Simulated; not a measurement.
# C_i (6-fold void) in SiC (F-43m), charge −1

One charge state (−1) of a self-interstitial in SiC (F-43m), run in a cell of 54 host atoms with 1 C put in.

Method: plane-wave PAW DFT, r2SCAN; relaxation and single points of a defect supercell at fixed charge in a uniform background.

### Step 1. The starting structure

The cell holds 55 atoms: 27 Si and 28 C. Cell: a = 9.242 Å, b = 9.242 Å, c = 9.242 Å, α = 60.0°, β = 60.0°, γ = 60.0°. It derives from SiC (space group F-43m). Nearest the centre at fractional (0.208, 0.208, 0.708): C55 at 0.00 Å, C6 at 1.81 Å, Si23 at 1.81 Å, Si11 at 1.81 Å, C24 at 1.81 Å, C12 at 1.81 Å, Si29 at 1.81 Å, C22 at 2.83 Å. The cell carries charge −1.

Screening for the image-charge correction: ε∞ = 7.06, ε0 = 10.43, computed on the host (DFPT, PBEsol, on the r2SCAN cell), and a cell off the functional's own equilibrium shifts the ionic part.

The cell's shortest repeat is 9.2 Å.

Spin is on, and the cell's moment is fixed at 1 μB.

### Step 2. Relaxation, r2SCAN

Each atom starts 0.05 Å or so off its site in a random direction: a symmetric start keeps its symmetry, and would miss off-centre moves and Jahn–Teller distortions. Forces are taken on a 2×2×2 shifted mesh. The cell holds 1 electron more than the neutral one, with a uniform background that keeps it neutral on the whole. The electron count is odd, so at least one spin is unpaired; this run locks the moment at 1 μB.

File qm1_M1.relax/input.yaml:

```yaml
crystal:
  lattice:
    - [0.0, 6.53488873, 6.53488873]
    - [6.53488873, 0.0, 6.53488873]
    - [6.53488873, 6.53488873, 0.0]
  atoms:
    - { symbol: Si, position: [0.0, 0.0, 0.0] }
    - { symbol: C, position: [0.08333333, 0.08333333, 0.08333333] }
    - { symbol: Si, position: [0.0, 0.0, 0.33333333] }
    - { symbol: C, position: [0.08333333, 0.08333333, 0.41666667] }
    - { symbol: Si, position: [0.0, 0.0, 0.66666667] }
    - { symbol: C, position: [0.08333333, 0.08333333, 0.75] }
    - { symbol: Si, position: [0.0, 0.33333333, 0.0] }
    - { symbol: C, position: [0.08333333, 0.41666667, 0.08333333] }
    - { symbol: Si, position: [0.0, 0.33333333, 0.33333333] }
    - { symbol: C, position: [0.08333333, 0.41666667, 0.41666667] }
    - { symbol: Si, position: [0.0, 0.33333333, 0.66666667] }
    - { symbol: C, position: [0.08333333, 0.41666667, 0.75] }
    - { symbol: Si, position: [0.0, 0.66666667, 0.0] }
    - { symbol: C, position: [0.08333333, 0.75, 0.08333333] }
    - { symbol: Si, position: [0.0, 0.66666667, 0.33333333] }
    - { symbol: C, position: [0.08333333, 0.75, 0.41666667] }
    - { symbol: Si, position: [0.0, 0.66666667, 0.66666667] }
    - { symbol: C, position: [0.08333333, 0.75, 0.75] }
    - { symbol: Si, position: [0.33333333, 0.0, 0.0] }
    - { symbol: C, position: [0.41666667, 0.08333333, 0.08333333] }
    - { symbol: Si, position: [0.33333333, 0.0, 0.33333333] }
    - { symbol: C, position: [0.41666667, 0.08333333, 0.41666667] }
    - { symbol: Si, position: [0.33333333, 0.0, 0.66666667] }
    - { symbol: C, position: [0.41666667, 0.08333333, 0.75] }
    - { symbol: Si, position: [0.33333333, 0.33333333, 0.0] }
    - { symbol: C, position: [0.41666667, 0.41666667, 0.08333333] }
    - { symbol: Si, position: [0.33333333, 0.33333333, 0.33333333] }
    - { symbol: C, position: [0.41666667, 0.41666667, 0.41666667] }
    - { symbol: Si, position: [0.33333333, 0.33333333, 0.66666667] }
    - { symbol: C, position: [0.41666667, 0.41666667, 0.75] }
    - { symbol: Si, position: [0.33333333, 0.66666667, 0.0] }
    - { symbol: C, position: [0.41666667, 0.75, 0.08333333] }
    - { symbol: Si, position: [0.33333333, 0.66666667, 0.33333333] }
    - { symbol: C, position: [0.41666667, 0.75, 0.41666667] }
    - { symbol: Si, position: [0.33333333, 0.66666667, 0.66666667] }
    - { symbol: C, position: [0.41666667, 0.75, 0.75] }
    - { symbol: Si, position: [0.66666667, 0.0, 0.0] }
    - { symbol: C, position: [0.75, 0.08333333, 0.08333333] }
    - { symbol: Si, position: [0.66666667, 0.0, 0.33333333] }
    - { symbol: C, position: [0.75, 0.08333333, 0.41666667] }
    - { symbol: Si, position: [0.66666667, 0.0, 0.66666667] }
    - { symbol: C, position: [0.75, 0.08333333, 0.75] }
    - { symbol: Si, position: [0.66666667, 0.33333333, 0.0] }
    - { symbol: C, position: [0.75, 0.41666667, 0.08333333] }
    - { symbol: Si, position: [0.66666667, 0.33333333, 0.33333333] }
    - { symbol: C, position: [0.75, 0.41666667, 0.41666667] }
    - { symbol: Si, position: [0.66666667, 0.33333333, 0.66666667] }
    - { symbol: C, position: [0.75, 0.41666667, 0.75] }
    - { symbol: Si, position: [0.66666667, 0.66666667, 0.0] }
    - { symbol: C, position: [0.75, 0.75, 0.08333333] }
    - { symbol: Si, position: [0.66666667, 0.66666667, 0.33333333] }
    - { symbol: C, position: [0.75, 0.75, 0.41666667] }
    - { symbol: Si, position: [0.66666667, 0.66666667, 0.66666667] }
    - { symbol: C, position: [0.75, 0.75, 0.75] }
    - { symbol: C, position: [0.208333, 0.208333, 0.708333] }
  host:
    repeats: [3, 3, 3]
    atoms:
      - { symbol: Si, position: [0.0, 0.0, 0.0] }
      - { symbol: C, position: [0.25, 0.25, 0.25] }
total_charge: -1
basis:
  ecutwfc: 500
  xc_grid: 2
hamiltonian:
  xc: r2scan
  pseudopotentials: { kind: paw, paw: { folder: soft_1 } }
kpoints:
  mp_grid: { grid: [2, 2, 2], shift: [0.5, 0.5, 0.5] }
magnetization:
  spin_polarized: true
  initial_magnetization: 1
  spin_locking: { lock_magnetization: hard }
scf:
  occupations: { method: fixed }
  max_iter: 60
output:
  forces: true
  charged_corrections:
    epsilon: 7.06
    static_epsilon: 10.43
    defect_position: [0.208333, 0.208333, 0.708333]
relax:
  f_tol: 0.02
  max_steps: 80
  random_displacement: { amplitude: 0.05, seed: 6890 }
checkpoint:
  write: "../qm1_M1.relax.run"
  compress: false
  write_wavefunctions: true
  write_every: 100000
```

Launch:

```sh
$ dft run input.yaml --threads 4 --pin off --max-ram 7536MiB --backend cpu --events-out ev --progress --plain --runs-dir out
```

Numbers of over 12 decimals in the logs are rounded to 6 here.

Output:

```text
[... repeated set-up lines and file paths are left out, and long positions are rounded to six places ...]
Warning: This run holds its total moment fixed (magnetization.spin_locking.lock_magnetization: hard) and mixes its density by anderson or broyden (scf.mixing.algorithm, typed or taken by auto). [...]
Engine: dft, x86_64-unknown-linux-gnu
Pseudopotentials: kind: paw
Pseudopotential: Si, paw, valence charge 4, recommended cutoff 500 eV (meta_gga), soft_1/Si.paw
Pseudopotential: C, paw, valence charge 4, recommended cutoff 500 eV (meta_gga), soft_1/C.paw
Functional definition: r2SCAN
  parameter k0 = 0.174
  parameter k1 = 0.065
  parameter a1 = 4.9479
  exchange = r2scan_x(k0 = k0, k1 = k1, a1 = a1)
  correlation = r2scan_c
Crystal: 55 atoms, lattice volume = 558.142 Å³
Basis set: ecut = 500 eV, 14163 PW (Γ), exchange–correlation on 144×144×144 points (8 copies of the dense FFT grid, shifted against one another)
Bands: 166, of which v1, the nominal top of the filled ones, is band 111 counted from 1 (110 counted from 0)
Symmetry: 1 space group operations
k-points: 4 of 8 (time reversal used)
Non-local potential: Si, projectors of the file, l = 0: 2, l = 1: 2, l = 2: 1
Non-local potential: C, projectors of the file, l = 0: 2, l = 1: 2, l = 2: 1
PAW form: soft (Blöchl's): semilocal exchange-correlation on the pseudo side does not see the compensation charge
PAW frozen core: Si, regenerated for the run's functional (the file was generated under x = pbe(κ = 0.804, μ = 0.219515), c = pbe(β = 0.066725))
PAW frozen core: C, regenerated for the run's functional (the file was generated under x = pbe(κ = 0.804, μ = 0.219515), c = pbe(β = 0.066725))
PAW one-centre angular grid: Si, 302 points (default); XC on 160 Gauss nodes
PAW one-centre angular grid: C, 302 points (default); XC on 219 of its mesh's 2255 points in the sphere
Initial density: superposition of atomic densities (chi_scale 0.1, normalization cell)
Starting moments: Σ|m| = 1 μB on 55 of 55 sites
Initial wavefunctions: pseudopotential atomic-orbital guess
Functional: x = r2scan, c = r2scan; τ floored in thin density (d = 2e-4 eV/Å³)
SCF iter   1: F=—  HF=-24328.050218 eV  |F-HF|=—  |Δ(HF+E_count)|=         —  Δρ=7.20e-2 (↑7.20e-2 ↓7.11e-2)  dr2=1.43e2  dr2_τ=3.84e0  dr2_m=1.24e-1  M=1.000 μB ∫|m|=1.002 μB  β_m=1.20  ethr=3.10e-3  ⟨swp⟩=5.0  Hψ=4644  notcnv=0  defer=420
preconditioner: auto → Resta (q_TF=auto, 2.338 Å⁻¹)  ε∞=3.9  [insulator: Δε(μ)=0.279 eV  Ē_g=13.689 eV  n_scr=112 (ndim 8)  ℏωp=23.4 eV  f_vac=0.000  ε∞_Penn≈3.9]
spin=Collinear: Resta preconditioning applied to the charge; magnetization (m = ρ↑ − ρ↓) channel mixes plain (no charge-response kernel on spin).
SCF iter   2: F=—  HF=-24300.761386 eV  |F-HF|=—  |Δ(HF+E_count)|=    2.73e1  Δρ=4.18e-2 (↑4.15e-2 ↓4.18e-2)  dr2=4.64e1  dr2_τ=1.91e-1  dr2_m=3.41e-3  M=1.000 μB ∫|m|=1.094 μB  β_m=1.20  ethr=3.10e-3  ⟨swp⟩=3.4  Hψ=2368  notcnv=0  defer=414  κ⁻¹=1.0e0(r=1)
SCF iter   3: F=—  HF=-24292.590109 eV  |F-HF|=—  |Δ(HF+E_count)|=    8.17e0  Δρ=1.66e-2 (↑1.64e-2 ↓1.66e-2)  dr2=5.32e0  dr2_τ=2.06e-2  dr2_m=3.83e-2  M=1.000 μB ∫|m|=1.100 μB  β_m=1.20  ethr=3.10e-3  ⟨swp⟩=3.0  Hψ=1901  notcnv=0  defer=418  κ⁻¹=6.3e-2(r=2)
SCF iter   4: F=—  HF=-24292.748249 eV  |F-HF|=—  |Δ(HF+E_count)|=   1.58e-1  Δρ=1.12e-2 (↑1.12e-2 ↓1.12e-2)  dr2=1.73e0  dr2_τ=1.28e-2  dr2_m=1.33e-3  M=1.000 μB ∫|m|=1.074 μB  β_m=1.20  ethr=2.41e-3  ⟨swp⟩=2.5  Hψ=1752  notcnv=0  defer=428  κ⁻¹=2.6e-2(r=3)
SCF iter   5: F=—  HF=-24292.955034 eV  |F-HF|=—  |Δ(HF+E_count)|=   2.07e-1  Δρ=6.71e-3 (↑6.46e-3 ↓6.71e-3)  dr2=5.97e-1  dr2_τ=3.17e-3  dr2_m=3.52e-3  M=1.000 μB ∫|m|=1.075 μB  β_m=1.20  ethr=7.81e-4  ⟨swp⟩=2.6  Hψ=1077  notcnv=0  defer=428  κ⁻¹=1.4e-3(r=4)
SCF iter   6: F=—  HF=-24293.053673 eV  |F-HF|=—  |Δ(HF+E_count)|=   9.86e-2  Δρ=1.56e-3 (↑1.56e-3 ↓1.50e-3)  dr2=3.71e-2  dr2_τ=3.82e-4  dr2_m=7.69e-4  M=1.000 μB ∫|m|=1.110 μB  β_m=1.20  ethr=2.70e-4  ⟨swp⟩=3.0  Hψ=2193  notcnv=0  defer=428  κ⁻¹=2.3e-4(r=5)
SCF iter   7: F=—  HF=-24293.059427 eV  |F-HF|=—  |Δ(HF+E_count)|=   5.75e-3  Δρ=8.37e-4 (↑7.89e-4 ↓8.37e-4)  dr2=1.07e-2  dr2_τ=6.02e-5  dr2_m=1.74e-4  M=1.000 μB ∫|m|=1.136 μB  β_m=1.20  ethr=1.68e-5  ⟨swp⟩=2.9  Hψ=1958  notcnv=0  defer=428  κ⁻¹=7.6e-5(r=6)
SCF iter   8: F=—  HF=-24293.060935 eV  |F-HF|=—  |Δ(HF+E_count)|=   1.51e-3  Δρ=3.72e-4 (↑3.57e-4 ↓3.72e-4)  dr2=1.93e-3  dr2_τ=1.22e-5  dr2_m=3.91e-5  M=1.000 μB ∫|m|=1.165 μB  β_m=1.20  ethr=4.86e-6  ⟨swp⟩=3.0  Hψ=1861  notcnv=0  defer=428  κ⁻¹=9.6e-6(r=7)
SCF iter   9: F=—  HF=-24293.061610 eV  |F-HF|=—  |Δ(HF+E_count)|=   6.75e-4  Δρ=1.72e-4 (↑1.43e-4 ↓1.72e-4)  dr2=3.07e-4  dr2_τ=2.55e-6  dr2_m=2.45e-5  M=1.000 μB ∫|m|=1.184 μB  β_m=1.20  ethr=8.75e-7  ⟨swp⟩=2.8  Hψ=2138  notcnv=0  defer=428  κ⁻¹=2.8e-6(r=8)
SCF iter  10: F=—  HF=-24293.061856 eV  |F-HF|=—  |Δ(HF+E_count)|=   2.46e-4  Δρ=1.14e-4 (↑9.66e-5 ↓1.14e-4)  dr2=1.38e-4  dr2_τ=8.88e-7  dr2_m=7.95e-6  M=1.000 μB ∫|m|=1.191 μB  β_m=1.20  ethr=1.39e-7  ⟨swp⟩=3.0  Hψ=1833  notcnv=0  defer=428  κ⁻¹=8.6e-7(r=8)
SCF iter  11: F=—  HF=-24293.061985 eV  |F-HF|=—  |Δ(HF+E_count)|=   1.29e-4  Δρ=5.29e-5 (↑3.91e-5 ↓5.29e-5)  dr2=3.40e-5  dr2_τ=2.91e-7  dr2_m=2.65e-6  M=1.000 μB ∫|m|=1.203 μB  β_m=1.20  ethr=6.25e-8  ⟨swp⟩=3.0  Hψ=2329  notcnv=0  defer=428  κ⁻¹=6.1e-6(r=8)
SCF iter  12: F=—  HF=-24293.062016 eV  |F-HF|=—  |Δ(HF+E_count)|=   3.08e-5  Δρ=2.33e-5 (↑1.92e-5 ↓2.33e-5)  dr2=4.78e-6  dr2_τ=7.47e-8  dr2_m=9.32e-7  M=1.000 μB ∫|m|=1.210 μB  β_m=1.20  ethr=4.52e-9  ⟨swp⟩=5.0  Hψ=4676  notcnv=0  κ⁻¹=3.9e-6(r=8)
SCF iter  13: F=—  HF=-24293.062025 eV  |F-HF|=—  |Δ(HF+E_count)|=   9.81e-6  Δρ=1.21e-5 (↑9.14e-6 ↓1.21e-5)  dr2=1.34e-6  dr2_τ=1.29e-8  dr2_m=1.90e-7  M=1.000 μB ∫|m|=1.213 μB  β_m=1.20  ethr=2.16e-9  ⟨swp⟩=5.0  Hψ=4021  notcnv=0  κ⁻¹=2.9e-6(r=8)
SCF iter  14: F=—  HF=-24293.062028 eV  |F-HF|=—  |Δ(HF+E_count)|=   2.26e-6  Δρ=7.02e-6 (↑7.02e-6 ↓7.00e-6)  dr2=5.52e-7  dr2_τ=3.93e-9  dr2_m=5.47e-8  M=1.000 μB ∫|m|=1.214 μB  β_m=1.20  ethr=6.07e-10  ⟨swp⟩=4.0  Hψ=3630  notcnv=0  κ⁻¹=6.1e-6(r=8)
SCF iter  15: F=-24293.062029 eV  HF=-24293.062029 eV  |F-HF|=1.12e-7  |Δ(HF+E_count)|=   1.27e-6  Δρ=3.55e-6 (↑3.55e-6 ↓3.20e-6)  dr2=1.23e-7  dr2_τ=9.06e-10  dr2_m=9.73e-9  M=1.000 μB ∫|m|=1.216 μB  ethr=2.50e-10  ⟨swp⟩=4.0  Hψ=3687  notcnv=0
SCF 1 converged in 15 iterations: F = -24293.062029 eV  dr2 = 1.23e-7
  greatest PAW one-centre occupation: 0.765 electrons in one spin orbital (limit 2), on the C atom at site 54 (counted from 0), in its partial waves of l = 0
[...]
relax step  11: F+E_penalty+E_count = -24298.38346384 eV  Δ(F+E_penalty+E_count) = +2.350e-4 eV  max|allowed force component| = 1.141e-1 eV/Å  Δτ_max = 0.0099 Å  (8 SCF iters, dr2 threshold 7.71e-7 eV, rejected (line search))
relax step  12: F+E_penalty+E_count = -24298.38492453 eV  Δ(F+E_penalty+E_count) = -1.226e-3 eV  max|allowed force component| = 2.177e-2 eV/Å  Δτ_max = 0.0049 Å  (8 SCF iters, accepted)
SCF iter   1: F=—  HF=-24298.385318 eV  |F-HF|=—  |Δ(HF+E_count)|=         —  Δρ=9.68e-5 (↑9.68e-5 ↓9.63e-5)  dr2=2.00e-4  dr2_τ=4.22e-5  dr2_m=5.13e-7  M=1.000 μB ∫|m|=1.104 μB  β_m=1.20  ethr=1.26e-6  ⟨swp⟩=4.9  Hψ=2655  notcnv=0  defer=428
SCF iter   2: F=—  HF=-24298.385318 eV  |F-HF|=—  |Δ(HF+E_count)|=   4.04e-7  Δρ=6.97e-5 (↑6.93e-5 ↓6.97e-5)  dr2=9.56e-5  dr2_τ=1.11e-7  dr2_m=3.70e-8  M=1.000 μB ∫|m|=1.104 μB  β_m=1.20  ethr=9.06e-8  ⟨swp⟩=2.0  Hψ=1490  notcnv=0  defer=422  κ⁻¹=1.0e0(r=1)
SCF iter   3: F=—  HF=-24298.385070 eV  |F-HF|=—  |Δ(HF+E_count)|=   2.48e-4  Δρ=3.21e-5 (↑3.20e-5 ↓3.21e-5)  dr2=1.75e-5  dr2_τ=3.46e-8  dr2_m=6.88e-9  M=1.000 μB ∫|m|=1.104 μB  β_m=1.20  ethr=4.33e-8  ⟨swp⟩=2.1  Hψ=1622  notcnv=0  defer=395  κ⁻¹=2.3e-1(r=2)
SCF iter   4: F=—  HF=-24298.385068 eV  |F-HF|=—  |Δ(HF+E_count)|=   1.98e-6  Δρ=1.11e-5 (↑1.09e-5 ↓1.11e-5)  dr2=2.15e-6  dr2_τ=7.50e-9  dr2_m=4.12e-9  M=1.000 μB ∫|m|=1.104 μB  β_m=1.20  ethr=7.93e-9  ⟨swp⟩=2.0  Hψ=1817  notcnv=0  defer=395  κ⁻¹=6.5e-3(r=3)
SCF iter   5: F=—  HF=-24298.385068 eV  |F-HF|=—  |Δ(HF+E_count)|=   2.18e-7  Δρ=3.81e-6 (↑3.63e-6 ↓3.81e-6)  dr2=1.84e-7  dr2_τ=1.28e-9  dr2_m=2.35e-9  M=1.000 μB ∫|m|=1.104 μB  β_m=1.20  ethr=9.72e-10  ⟨swp⟩=2.0  Hψ=1817  notcnv=0  defer=395  κ⁻¹=4.3e-4(r=4)
SCF iter   6: F=-24298.385069 eV  HF=-24298.385069 eV  |F-HF|=1.47e-8  |Δ(HF+E_count)|=   5.45e-8  Δρ=2.13e-6 (↑2.11e-6 ↓2.13e-6)  dr2=6.00e-8  dr2_τ=4.14e-10  dr2_m=2.01e-10  M=1.000 μB ∫|m|=1.104 μB  ethr=4.52e-11  ⟨swp⟩=4.0  Hψ=3796  notcnv=0
SCF 13 converged in 6 iterations: F = -24298.385069 eV  dr2 = 6.00e-8
relax step  13: F+E_penalty+E_count = -24298.38506853 eV  Δ(F+E_penalty+E_count) = -1.440e-4 eV  max|allowed force component| = 5.947e-3 eV/Å  Δτ_max = 0.0032 Å  (6 SCF iters, accepted)
NSCF: frozen V_eff on 4 k-points
the band table was solved once a step of the walk had ended and its energy, with any forces and stress, was formed, with the checks that follow a solve (7657 applications of the Hamiltonian). They found nothing against the state; [...]
iter 1 solved again at ethr=2.71e-11 eV; its pass at ethr=3.10e-3 eV (dr2=6.00e-8 eV) is discarded
SCF iter   1: F=—  HF=-24298.385069 eV  |F-HF|=—  |Δ(HF+E_count)|=         —  Δρ=2.13e-6 (↑2.11e-6 ↓2.13e-6)  dr2=6.00e-8  dr2_τ=4.14e-10  dr2_m=2.01e-10  M=1.000 μB ∫|m|=1.104 μB  β_m=1.20  ethr=2.71e-11  ⟨swp⟩=1.0  Hψ=3688  notcnv=0
SCF iter   2: F=-24298.385069 eV  HF=-24298.385069 eV  |F-HF|=1.14e-8  |Δ(HF+E_count)|=   9.20e-9  Δρ=1.58e-6 (↑1.57e-6 ↓1.58e-6)  dr2=3.25e-8  dr2_τ=1.75e-10  dr2_m=8.51e-12  M=1.000 μB ∫|m|=1.104 μB  ethr=2.71e-11  ⟨swp⟩=3.0  Hψ=2869  notcnv=0
SCF 14 converged in 2 iterations: F = -24298.385069 eV  dr2 = 3.25e-8
NSCF: frozen V_eff on 4 k-points
the band table was solved once a step of the walk had ended and its energy, with any forces and stress, was formed, with the checks that follow a solve (4921 applications of the Hamiltonian). They found nothing against the state; [...]
SCF converged after 2 iterations
Stability not checked: this state was not tested for a lower state beside it, because the mixer in use, unlike msr1, does not test its closes by its own steps (another_mixer; see scf.mixing.algorithm and scf.lower_state_search)
Magnetization: 1.0000 μB (111.0000 up, 110.0000 down)
Absolute magnetization: 1.1074 μB (∫|ρ↑−ρ↓|, with the PAW one-centre terms)
Spin contamination: 0.0091 ħ² per cell (⟨S²⟩ above its minimum at these occupations)
Per-site moments (μB) at R_I (Å): [(0.00449265, 0.753474), (0.0020812, 0.771969), (0.00205935, 0.771969), [... 52 left out ...]
Free energy (F): -24298.385069 eV
Harris-Foulkes:  -24298.385069 eV  (|F-HF|=1.14e-8)
Internal energy: -24298.385069 eV  (E = F + TS)
E sigma→0 (E₀):  -24298.385069 eV
Fermi energy:    11.376725 (↑ 11.376725, ↓ 10.464895) eV
--- Per-component energies (eV) ---
  E_band       = 732.005058
  E_kinetic    = 3736.448024
  E_local      = -2687.666592  (includes V_loc(G=0)·N_el)
  E_nonlocal   = 1217.174582
  E_hartree    = 922.116519
  E_xc         = -2801.516891
  E_vxc        = -3268.457403  (∫ρ·V_xc dr)
  E_paw        = -16841.102950  (= ΣΔE_a)
  E_vpaw       = -262.717519  (= ΣTr[D̂ρ^β])
  E_aug_tail   = 0.000401  (compensation charges beyond the density's cutoff)
  E_vtau       = 152.990296  (kinetic-family band-sum trace: ∫τ·v_τ [+ j·A + Jᵃ·Aᵃ] dr)
  E_ewald      = -7841.080799
  E_core_change = -2.757362  (= ΣΔE_core)
  E_smearing   = -0.000000  (= −TS)
  E_closure    = 0.000000  (closes the sum)
  E_deformation_potential = -18.297467  (in the stress; not in F)
  Σ components = -24298.385069   (vs F -24298.385069, Δ=0.00e0)
--- Forces (eV/Å), atoms counted from 1 ---
  atom   1  Si     0.00068135     0.00238530    -0.00166033
  atom   2  C      0.00051934     0.00121017     0.00023886
  [... 3 atoms left out ...]
  atom   6  C      0.00020477    -0.00216900     0.00039619
  [... 3 atoms left out ...]
  atom  10  C      0.00193649    -0.00010942     0.00106899
  atom  11  Si    -0.00275244    -0.00495186    -0.00122996
  atom  12  C      0.00075073     0.00071571     0.00004010
  [... 9 atoms left out ...]
  atom  22  C     -0.00047288     0.00014131     0.00118198
  atom  23  Si    -0.00510625     0.00209160    -0.00449150
  atom  24  C      0.00001962     0.00386517     0.00058662
  [... 4 atoms left out ...]
  atom  29  Si    -0.00122167     0.00031606     0.00590204
  [... 25 atoms left out ...]
  atom  55  C      0.00208602    -0.00129535     0.00268715
  max |Σ_I F_I| component: 3.16e-3 eV/Å
--- Charged-cell corrections in eV (Makov–Payne, q = -1.000 e, ε = 10.430) ---
  F (periodic)     = -24298.385069  (uncorrected; the corrections below are reported, never added to it)
  E_corr1          = +0.242156  (monopole, q²α_M/2εL)
  F Makov-Payne    = -24298.142912  (F + E_corr1; no measured alignment; for a localised charge, not one spread in a band: unchecked)
  no potential alignment in this run, which stands beside a crystal: run the host's input off dft write-host-input, and read the two finished runs by dft place-levels (neither reads a slab, a wire or a sheet, whose cell leaves a vacuum)
--- Band table (eV; the first three rows and the last of 8) ---
  k-point 0 ↑: bands = ["-7.0301", "-6.0618", "-5.4178", "-4.9267", [... 158 left out ...] "18.3545", "18.3785", "18.4835", "18.5883"]
  k-point 1 ↑: bands = ["-6.8653", "-6.1137", "-5.7477", "-5.3832", [... 158 left out ...] "18.2041", "18.2391", "18.2865", "18.3911"]
  [... further k-points left out ...]
--- Relaxed structure (13 steps of the walk, 11 accepted, 0 SCFs on fresh bases) ---
  F+E_penalty+E_count = -24298.38506853 eV   max|allowed force component| = 5.947e-3 eV/Å
  atoms:
    - { symbol: Si, position: [0.000847, -0.003009, 0.009905] }
    - { symbol: C, position: [0.087061, 0.077425, 0.091723] }
    [... 3 atoms left out ...]
    - { symbol: C, position: [0.092970, 0.078249, 0.768281] }
    [... 3 atoms left out ...]
    - { symbol: C, position: [0.080847, 0.433899, 0.381477] }
    - { symbol: Si, position: [-0.033570, 0.339628, 0.614167] }
    - { symbol: C, position: [0.097572, 0.398607, 0.768474] }
    [... 9 atoms left out ...]
    - { symbol: C, position: [0.415639, 0.083782, 0.420552] }
    - { symbol: Si, position: [0.337916, 0.006733, 0.670831] }
    - { symbol: C, position: [0.432282, 0.072308, 0.758793] }
    [... 4 atoms left out ...]
    - { symbol: Si, position: [0.340004, 0.321573, 0.671453] }
    [... 25 atoms left out ...]
    - { symbol: C, position: [0.135113, 0.265362, 0.688460] }
```

Run time: 12 min. Hardware: 4 threads of Intel Xeon Platinum 8259CL at 2.50GHz (Skylake/Cascade Lake), shared host; peak memory 3.3 GiB; 46 min of CPU time.

The steps of the relaxation:

```tsv
step	energy less that of the first step (eV)	largest force component (eV/Å)
1	0.0000	4.2447
2	-2.0307	2.7366
3	-3.7257	3.7954
4	-4.2457	1.4792
5	-5.0105	0.6235
6	-5.2235	0.7190
7	-5.2589	0.6581
8	-5.1751	1.9764
9	-5.3132	0.2399
10	-5.3217	0.0816
11	-5.3214	0.1141
12	-5.3229	0.0218
13	-5.3230	0.0059
```

Relaxation steps 8, 11 were tried and not accepted.

The atoms that moved most (Å, from the sites as typed, ahead of the random displacement, the mean shift of all atoms taken out):

```tsv
atom	dx	dy	dz	length
Si11	-0.303	-0.568	-0.178	0.669
C55	0.241	-0.614	-0.106	0.669
C10	-0.119	-0.252	0.096	0.295
C12	0.001	0.208	-0.025	0.209
C6	0.085	0.176	0.030	0.198
C24	-0.016	0.153	0.030	0.157
Si23	0.070	0.051	0.074	0.114
Si9	-0.063	-0.081	0.000	0.103
```

The largest force component ends at 0.0059 eV/Å, within the tolerance of 0.02 eV/Å. The energy fell by 5.32 eV, counted from the randomly displaced start.

Neighbours of C55 at the end:

```tsv
atom	distance (Å)
C12	1.553
C6	1.672
Si11	1.703
Si29	2.118
Si23	2.204
C24	2.622
C10	2.636
Si27	2.697
```

Among the bonds that opened: Si11–C12 1.89 to 2.64 Å.

Among the atoms that came to bonding distance: C12–C55 1.55 Å (from 1.81).

(Part 1 of 2 ends here.)

[Logs are printed without paths, hosts, clocks, repeated set-up lines and the standing remarks that a program may print on its own settings, such as how far it seeks lower states.]

[Hosts, paths, dates, database ids (printed as entryN), source tags and the programs' standing remarks are cut or masked in the printed files.]

[A defect's name tells the site on which it was built; relaxed atoms can leave that site.]

[For some hosts the program warned that the k-mesh of the response run may be too coarse for force constants and the static dielectric constant; such warnings are not shown here.]
